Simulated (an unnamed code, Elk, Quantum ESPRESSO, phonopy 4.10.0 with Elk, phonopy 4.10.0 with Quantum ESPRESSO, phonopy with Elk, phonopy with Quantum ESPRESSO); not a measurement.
# Ca3Si (Pm-3m): zone-centre modes from displaced atoms

Wanted: relaxed cell and Γ modes of Ca3Si (Pm-3m), from more than one program.

Calculated with Quantum ESPRESSO 7.5; DFT LDA, scalar-relativistic, plane waves, PseudoDojo norm-conserving pseudopotentials (first level).

This is a report of a sequence of runs, with most program output left out.

The structure was built from a prototype and need not be the compound's stable phase.

### 1. Starting point

The structure is cubic, space group Pm-3m (No. 221). The conventional cell has a = 5.134 Å, b = 5.134 Å, c = 5.134 Å, α = 90.00°, β = 90.00°, γ = 90.00°. Nearest to Si lie 12 Ca at 3.63 Å. Ca has 8 Ca at 3.63 Å and 4 Si at 3.63 Å nearest. Farther neighbours are not listed.

### 2. A probe with smearing

A cheap run with smearing and empty bands tells whether the crystal has a gap, which sets the smearing width and the k meshes later on.

This step: DFT LDA, scalar-relativistic, plane waves, PAW; PAW set soft_1 (unnamed code).

File input.yaml:

```yaml
crystal:
  lattice:
    - [5.13448373, 0.0, 0.0]
    - [0.0, 5.13448373, 0.0]
    - [0.0, 0.0, 5.13448373]
  atoms:
    - { symbol: Si, position: [0.0, 0.0, 0.0] }
    - { symbol: Ca, position: [0.0, 0.5, 0.5] }
    - { symbol: Ca, position: [0.5, 0.0, 0.5] }
    - { symbol: Ca, position: [0.5, 0.5, 0.0] }
kpoints:
  mp_grid: { grid: [4, 4, 4] }
hamiltonian:
  xc: lda
  pseudopotentials: { kind: paw, paw: { folder: soft_1 }, xc_functional: pbe }
scf:
  occupations: { method: gaussian, width: 0.1 }
output:
  forces: true
  stress: true
  eigenvalues: true
```

Command:

```
> dft run input.yaml --threads 2 --pin off --max-ram 5120MiB --backend cpu --events-out ev --progress --plain --runs-dir out
```

Wall time 7.1 s (2 threads of AMD EPYC 7R13 (Zen 3), shared host); peak memory 0.45 GiB; 3.7 s of CPU time.

Worked out from the results:

```
pressure          : -6.183 GPa
volume per atom   : 33.84 Å³
gap on the k-mesh : 0 eV
```

No gap opens on this mesh, so smearing is kept; the start stands at -6.2 GPa.

### 3. Relaxing the cell, Quantum ESPRESSO LDA

A level has its own equilibrium cell, which is sought here; levels that aren't relaxed below take the first one's cell. Plane waves with PseudoDojo NC potentials: the basis doesn't move with the atoms and converges with the cutoff.

This step: DFT LDA, scalar-relativistic, plane waves, PseudoDojo norm-conserving pseudopotentials (Quantum ESPRESSO 7.5).

File relax.py:

```python
import os
import numpy as np
from ase.io import read, write
from ase.calculators.espresso import Espresso, EspressoProfile
from ase.constraints import FixSymmetry
from ase.optimize import BFGS
from ase.filters import FrechetCellFilter

def calculator(label):
    return Espresso(profile=EspressoProfile(command='mpirun -n 2 pw.x -nk 2', pseudo_dir=os.path.abspath('pseudo')), directory=label,
                    pseudopotentials={'Si': 'Si.upf', 'Ca': 'Ca.upf'}, kpts=(8, 8, 8),
                    input_data=dict(ecutwfc=75.0, ecutrho=300.0, occupations='smearing', smearing='fd', degauss=0.00735, conv_thr=1e-10,
                                    mixing_beta=0.7, electron_maxstep=200, tprnfor=True, tstress=True))

atoms = read('POSCAR')
atoms.set_constraint(FixSymmetry(atoms, symprec=1e-3))
atoms.calc = calculator('relax')
opt = BFGS(FrechetCellFilter(atoms), trajectory='relax.traj')
if not opt.run(fmax=0.002, steps=80):
    raise RuntimeError('relaxation not converged')
print('cell', atoms.cell.cellpar().round(4), 'volume per atom', round(atoms.get_volume() / len(atoms), 4))
```

File POSCAR:

```
Si Ca
 1.0000000000000000
     5.1344837300000004    0.0000000000000000    0.0000000000000000
     0.0000000000000000    5.1344837300000004    0.0000000000000000
     0.0000000000000000    0.0000000000000000    5.1344837300000004
 Si  Ca 
   1   3
Direct
  0.0000000000000000  0.0000000000000000  0.0000000000000000
  0.0000000000000000  0.5000000000000000  0.5000000000000000
  0.5000000000000000  0.0000000000000000  0.5000000000000000
  0.5000000000000000  0.5000000000000000  0.0000000000000000
```

Command:

```
> python relax.py
```

Relaxation path:

```csv
step,energy less that of the first step (eV),volume (Å³)
1,0.0000,135.36
2,-0.0688,133.52
3,-0.6289,114.92
4,-0.7534,99.58
5,-0.7663,103.21
6,-0.7664,102.89
```

```csv
"conventional cell, symmetrised",before,after,change
a (Å),5.134,4.686,-8.7 %
b (Å),5.134,4.686,-8.7 %
c (Å),5.134,4.686,-8.7 %
volume (Å³/atom),33.84,25.72,-24.0 %
```

The relaxed structure:

```
Si Ca
1.0
     4.68588    0.00000    0.00000
     0.00000    4.68588    0.00000
     0.00000    0.00000    4.68588
Si Ca
1 3
Direct
  0.00000 0.00000 0.00000
  0.00000 0.50000 0.50000
  0.50000 0.00000 0.50000
  0.50000 0.50000 0.00000
```

Worked out from the results:

```
volume per atom : 25.72 Å³
```

The cutoff is raised for this step, since the stress converges more slowly than the forces and a low one would shrink the cell.

### 4. Forces on displaced atoms, Quantum ESPRESSO LDA (own cell)

At the zone centre all cells move alike, so single atoms of the unit cell are moved, by 0.01 Å along the few directions that symmetry leaves unlike.

File forces.py:

```python
import os
import numpy as np
from ase.io import read, write
from ase.calculators.espresso import Espresso, EspressoProfile
from glob import glob

def calculator(label):
    return Espresso(profile=EspressoProfile(command='mpirun -n 2 pw.x -nk 2', pseudo_dir=os.path.abspath('pseudo')), directory=label,
                    pseudopotentials={'Si': 'Si.upf', 'Ca': 'Ca.upf'}, kpts=(8, 8, 8),
                    input_data=dict(ecutwfc=60.0, ecutrho=240.0, occupations='smearing', smearing='fd', degauss=0.00735, conv_thr=1e-10,
                                    mixing_beta=0.7, electron_maxstep=200, tprnfor=True, tstress=False))

forces = []
for name in sorted(glob('POSCAR-*')):
    atoms = read(name, format='vasp')
    atoms.calc = calculator(name.replace('POSCAR', 'disp'))
    forces.append(atoms.get_forces())
    print(name, 'energy', round(atoms.get_potential_energy(), 6), 'eV  largest force', round(float(abs(forces[-1]).max()), 5), 'eV/A', flush=True)
np.save('forces.npy', np.array(forces))
```

File POSCAR:

```
Si Ca
 1.0000000000000000
     4.6858773999999990    0.0000000000000000    0.0000000000000000
     0.0000000000000000    4.6858773999999990    0.0000000000000000
     0.0000000000000000    0.0000000000000000    4.6858773999999990
 Si  Ca 
   1   3
Direct
  0.0000000000000000  0.0000000000000000  0.0000000000000000
  0.0000000000000000  0.5000000000000000  0.5000000000000000
  0.5000000000000000  0.0000000000000000  0.5000000000000000
  0.5000000000000000  0.5000000000000000  0.0000000000000000
```

File displace.py:

```python
import phonopy
from phonopy.interface.calculator import read_crystal_structure, write_supercells_with_displacements

cell, info = read_crystal_structure('POSCAR', interface_mode='vasp')
ph = phonopy.Phonopy(cell, supercell_matrix=[1, 1, 1], primitive_matrix='P')
ph.generate_displacements(distance=0.01)
write_supercells_with_displacements('vasp', ph.supercell, ph.supercells_with_displacements)
ph.save('phonopy_disp.yaml')
print(len(ph.supercells_with_displacements), 'displaced supercells of', len(ph.supercell), 'atoms')
```

Command:

```
> python displace.py
> python forces.py
```

The largest force components lie between 0.015 and 0.047 eV/Å.

### 5. From forces to phonons, Quantum ESPRESSO LDA (own cell)

Forces over shifts give the constants, symmetry fills in the rest, and the drift of the forces is removed so that the acoustic modes vanish at Γ.

File phonons.py:

```python
import numpy as np
import phonopy

ph = phonopy.load('phonopy_disp.yaml', produce_fc=False, is_nac=False)
f = np.load('forces.npy')
ph.forces = f - f.mean(axis=1, keepdims=True)
ph.produce_force_constants()
ph.symmetrize_force_constants()
ph.run_qpoints([[0, 0, 0]])
print('THz', np.round(ph.qpoints.frequencies[0], 3))
ph.set_irreps([0, 0, 0], degeneracy_tolerance=0.05)
ph.show_irreps()
```

Command:

```
> python phonons.py
```

Worked out from the results:

```yaml
highest_optical_zone_centre_mode_no_lo_to_term: 249.1 cm⁻¹
lowest_optical_zone_centre_mode: 105.3 cm⁻¹
```

No LO-TO term; unit eigenvectors of the mass-weighted matrix. The modes at Γ (shares of kinetic energy by element, %):

```csv
mode,frequency (cm⁻¹),symmetry,Si %,Ca %
1,0.0,T1u,19,81
2,0.0,T1u,19,81
3,0.0,T1u,19,81
4,105.3,T2u,0,100
5,105.3,T2u,0,100
6,105.3,T2u,0,100
7,129.9,T1u,78,22
8,129.9,T1u,78,22
9,129.9,T1u,78,22
10,249.1,T1u,3,97
11,249.1,T1u,3,97
12,249.1,T1u,3,97
```

Displacements in mode 6 (105.3 cm⁻¹), the largest set to 1:
```
Si1  0.00  0.00  0.00
Ca2  0.00 -0.06  1.00
Ca3 -0.03  0.00 -1.00
Ca4  0.03  0.06  0.00
```

Displacements in mode 12 (249.1 cm⁻¹), the largest set to 1:
```
Si1  0.00  0.02 -0.23
Ca2  0.00  0.04 -0.42
Ca3  0.00 -0.09 -0.42
Ca4  0.00  0.04  1.00
```

The lowest optical mode at Γ lies at 105 cm⁻¹.

### 6. Displaced cells, Elk LDA

An all-electron basis needs no pseudopotential; its forces carry a basis error. Each shift is made both ways, which removes forces left at rest.

This step: DFT LDA, all-electron LAPW, scalar-relativistic valence (Elk 11.2.3 (patched)).

File forces.py:

```python
import os
import numpy as np
from ase.io import read, write
from ase.calculators.elk import ELK, ElkProfile
from glob import glob

def calculator(label):
    return ELK(profile=ElkProfile(command='elk', sppath=os.path.abspath('species') + '/'), directory=label, tasks=[0], xctype=3, ngridk=np.array((10, 10, 10)),
               rgkmax=7.5, gmaxvr=14.0, lmaxo=8, lmaxapw=10, stype=3, swidth=0.00367, epspot=1e-8, epsengy=1e-6, maxscl=200, mixtype=3, nempty=6)

forces = []
for name in sorted(glob('POSCAR-*')):
    atoms = read(name, format='vasp')
    atoms.calc = calculator(name.replace('POSCAR', 'disp'))
    forces.append(atoms.get_forces())
    print(name, 'energy', round(atoms.get_potential_energy(), 6), 'eV  largest force', round(float(abs(forces[-1]).max()), 5), 'eV/A', flush=True)
np.save('forces.npy', np.array(forces))
```

POSCAR is that of step 4.

Edit displace.py of step 4 so:

```diff
@@ -5,3 +5,3 @@
 ph = phonopy.Phonopy(cell, supercell_matrix=[1, 1, 1], primitive_matrix='P')
-ph.generate_displacements(distance=0.01)
+ph.generate_displacements(distance=0.03, is_plusminus=True)
 write_supercells_with_displacements('vasp', ph.supercell, ph.supercells_with_displacements)
```

Command:

```
> python displace.py
> OMP_NUM_THREADS=2 python forces.py
```

Worked out from the results:

```
net force left over, by displaced cell : 0, 0, 0, 0 eV/Å
```

The largest force components lie between 0.052 and 0.15 eV/Å.

### 7. Force constants by phonopy, Elk LDA

phonons.py is that of step 5.

Command:

```
> python phonons.py
```

Numbers from this step:

- highest optical zone-centre mode (no LO-TO term): 256.4 cm⁻¹
- lowest optical zone-centre mode: 111.8 cm⁻¹

No LO-TO term; unit eigenvectors of the mass-weighted matrix. The modes at Γ (shares of kinetic energy by element, %):

```
mode  frequency (cm⁻¹)  symmetry  Si %  Ca %
   1               0.0       T1u    19    81
   2               0.0       T1u    19    81
   3               0.0       T1u    19    81
   4             111.8       T2u     0   100
   5             111.8       T2u     0   100
   6             111.8       T2u     0   100
   7             139.0       T1u    79    21
   8             139.0       T1u    79    21
   9             139.0       T1u    79    21
  10             256.4       T1u     2    98
  11             256.4       T1u     2    98
  12             256.4       T1u     2    98
```

The highest optical mode goes from 249 cm⁻¹ in the first level to 256 cm⁻¹ in the same cell.

### 8. Side by side: Quantum ESPRESSO LDA PseudoDojo 60 (own cell) and Elk LDA

Both runs label their modes, so like is set beside like.

Numbers from this step:

```
root-mean-square difference : 7.72 cm⁻¹
largest difference          : 9.1 cm⁻¹
```

Optical modes, paired by symmetry label. Frequencies side by side, by row:

```csv
q (reciprocal lattice),mode,Quantum ESPRESSO LDA PseudoDojo 60 (own cell) (cm⁻¹),Elk LDA (cm⁻¹)
0 0 0,4,105.3,111.8
0 0 0,5,105.3,111.8
0 0 0,6,105.3,111.8
0 0 0,7,129.9,139
0 0 0,8,129.9,139
0 0 0,9,129.9,139
0 0 0,10,249.1,256.4
0 0 0,11,249.1,256.4
0 0 0,12,249.1,256.4
```

The largest difference on the solved modes is 9.1 cm⁻¹, 3.7 % of the first level's highest frequency, on a mode that goes from 130 to 139 cm⁻¹.

### 9. All levels side by side

Results are set side by side.

Optical modes at the zone centre, no LO-TO term. Levels:

| level | volume (Å³/atom) | highest (cm⁻¹) | median (cm⁻¹) | lowest optical (cm⁻¹) | imaginary modes |
| --- | --- | --- | --- | --- | --- |
| Quantum ESPRESSO LDA PseudoDojo 60 (own cell) | 25.72 | 249.1 | 129.9 | 105.3 | 0 |
| Elk LDA | 25.72 | 256.4 | 139 | 111.8 | 0 |

The highest mode spans 249.1 to 256.4 cm⁻¹ over the rows.

### 10. Results

| Property | Result |
| --- | --- |
| space group after relaxation | Pm-3m |
| highest and lowest optical mode, Quantum ESPRESSO LDA PseudoDojo 60 (own cell) | 249 and 105 cm⁻¹ |
| highest and lowest optical mode, Elk LDA | 256 and 112 cm⁻¹ |
| highest optical zone-centre mode (no LO-TO term) (first level) | 249.1 cm⁻¹ |

With Quantum ESPRESSO LDA the optical modes of Ca3Si at the zone centre run from 105 to 249 cm⁻¹, so it is stable at Γ. In the first level's cell, Elk LDA misses Quantum ESPRESSO LDA PseudoDojo 60 by 3.1 % of its highest frequency (root mean square). Elk is the one all-electron program here; Quantum ESPRESSO LDA PseudoDojo 60 (own cell) comes nearest to it, within 3.1 %. The levels ran on unlike k meshes (10×10×10 and 8×8×8), which enters the differences in a metal. No row of the table has an imaginary mode at the zone centre; other wavevectors were not solved. These are harmonic frequencies at zero temperature: anharmonic shifts and linewidths and thermal expansion are left out. In a metal the frequencies hang on the k mesh and the smearing, most of all near Kohn anomalies. The unnamed code's run uses PAW files made for PBE under another functional. The structure is a hypothetical one, built on a prototype. The electrons are smeared by 0.1 eV in the forces, which acts like an electron temperature; in a metal or semimetal, modes can move by several per cent with it and with the k mesh.

[Host names and launcher messages were left out of these logs when they were recorded.]

[Logs are printed without paths, hosts, clocks, repeated set-up lines and the standing remarks that a program may print on its own settings, such as how far it seeks lower states.]

[Hosts, paths, dates, database ids (printed as entryN), source tags and the programs' standing remarks are cut or masked in the printed files.]
